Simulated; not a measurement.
**What do other settings change for (5,5) carbon nanotube bundle (120 atoms)?**

The cell holds 120 atoms: 120 C. Its edges and angles: a = 10.081 Å, b = 10.081 Å, c = 14.581 Å, α = 90.0°, β = 90.0°, γ = 120.0°. It derives from C (graphene). Graphene sheet (a = 2.46 Å) rolled into a (5,5) tube of diameter 6.78 Å, 6 periods, hexagonal bundle with 3.3 Å between walls; minimised with a classical potential (one cell length free).

Geometry: as built.

Reference run: Kohn-Sham DFT, PBE+D3(BJ), PAW (set soft_2), plane waves, cutoff 420 eV, k-mesh 2×2×1, gaussian smearing of 0.05 eV.

- r.m.s. force component: 0.271 eV/Å
- pressure: 11.11 GPa
- SCF cycles: 7
- time: 60 s on 4 threads of Arm Neoverse V2, shared host

Variants, in no order:
A. cutoff 500 eV
B. k-mesh 3×3×2
C. scf.occupations.method = "methfessel_paxton" and scf.occupations.width = 0.01
D. own harder PAW set (820 eV)

Q: Order the variants from the smallest to the largest r.m.s. change of the forces.

A, D, C, B.

```csv
variant,"Δ force, r.m.s. (meV/Å)",share of r.m.s. force (%)
A. cutoff 500 eV,0.172,0.0636
D. own harder PAW set (820 eV),0.692,0.255
C. scf.occupations.method = "methfessel_paxton" and scf.occupations.width = 0.01,11.1,4.10
B. k-mesh 3×3×2,101,37.5
```

[Logs are printed without paths, hosts, clocks, repeated set-up lines and the standing remarks that a program may print on its own settings, such as how far it seeks lower states.]

[Hosts, paths, dates, database ids (printed as entryN), source tags and the programs' standing remarks are cut or masked in the printed files.]
